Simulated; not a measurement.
```xyz
8
Lattice="5.900 0.000 0.000 1.475 2.555 0.000 0.000 0.000 24.327" Properties=species:S:1:pos:R:3 subject="Simulated STM of Ti(0001)-(2x1)-Sb surface alloy" method="plane-wave DFT, PBE-D3(BJ), built-in PAW; Tersoff-Hamann images (and 1 further level or step)" program="unnamed code" settings_of_one_run="cutoff 420 eV, 12×24×1 k-mesh, Fermi-Dirac occupations, smearing width 0.05 eV, surface Ti(0001)-(2x1)-Sb surface alloy, biases (-0.3, -1, -2, 0.3, 1, 2) V, heights (3, 5) Å" cost="4 runs, 6.2 min in all on 2 threads of Intel Xeon Platinum 8488C (Sapphire Rapids), shared host (the runs of this entry)" notes="The program’s warnings: k point list ram cut and xc potential rough in thin density. The in-plane cell was held at the value typed in, not relaxed. Spin-orbit coupling is left out, which matters for the bands of elements this heavy." work_function="3.90 eV" filled_states_sample_bias_minus_0p3_v_setpoint_the_mean_density_at_3_a="corrugation 0.45 Å, highest over Sb" filled_states_sample_bias_minus_0p3_v_setpoint_the_mean_density_at_5_a="corrugation 0.28 Å, highest 1.5 Å off the nearest upper atom (Ti)" filled_states_sample_bias_minus_1_v_setpoint_the_mean_density_at_3_a="corrugation 0.41 Å, highest 1.5 Å off the nearest upper atom (Ti)" filled_states_sample_bias_minus_1_v_setpoint_the_mean_density_at_5_a="corrugation 0.27 Å, highest 1.5 Å off the nearest upper atom (Ti)" filled_states_sample_bias_minus_2_v_setpoint_the_mean_density_at_3_a="corrugation 0.25 Å, highest over Sb" filled_states_sample_bias_minus_2_v_setpoint_the_mean_density_at_5_a="corrugation 0.15 Å, highest 1.5 Å off the nearest upper atom (Ti)" empty_states_sample_bias_plus_0p3_v_setpoint_the_mean_density_at_3_a="corrugation 0.54 Å, highest 1.4 Å off the nearest upper atom (Ti)" empty_states_sample_bias_plus_0p3_v_setpoint_the_mean_density_at_5_a="corrugation 0.42 Å, highest 1.4 Å off the nearest upper atom (Ti)" empty_states_sample_bias_plus_1_v_setpoint_the_mean_density_at_3_a="corrugation 0.57 Å, highest over Ti" empty_states_sample_bias_plus_1_v_setpoint_the_mean_density_at_5_a="corrugation 0.37 Å, highest 1.4 Å off the nearest upper atom (Ti)" empty_states_sample_bias_plus_2_v_setpoint_the_mean_density_at_3_a="corrugation 0.57 Å, highest over Ti" empty_states_sample_bias_plus_2_v_setpoint_the_mean_density_at_5_a="corrugation 0.29 Å, highest over Ti"
Ti    2.950    1.703    8.500
Ti    5.900    1.703    8.500
Ti    0.000    0.000   10.842
Ti    2.950    0.000   10.842
Ti    2.969    1.693   13.134
Ti    5.932    1.685   13.078
Ti   -0.037    0.022   15.282
Sb    2.936    0.009   15.607
```

[Logs are printed without paths, hosts, clocks, repeated set-up lines and the standing remarks that a program may print on its own settings, such as how far it seeks lower states.]

[Hosts, paths, dates, database ids (printed as entryN), source tags and the programs' standing remarks are cut or masked in the printed files.]
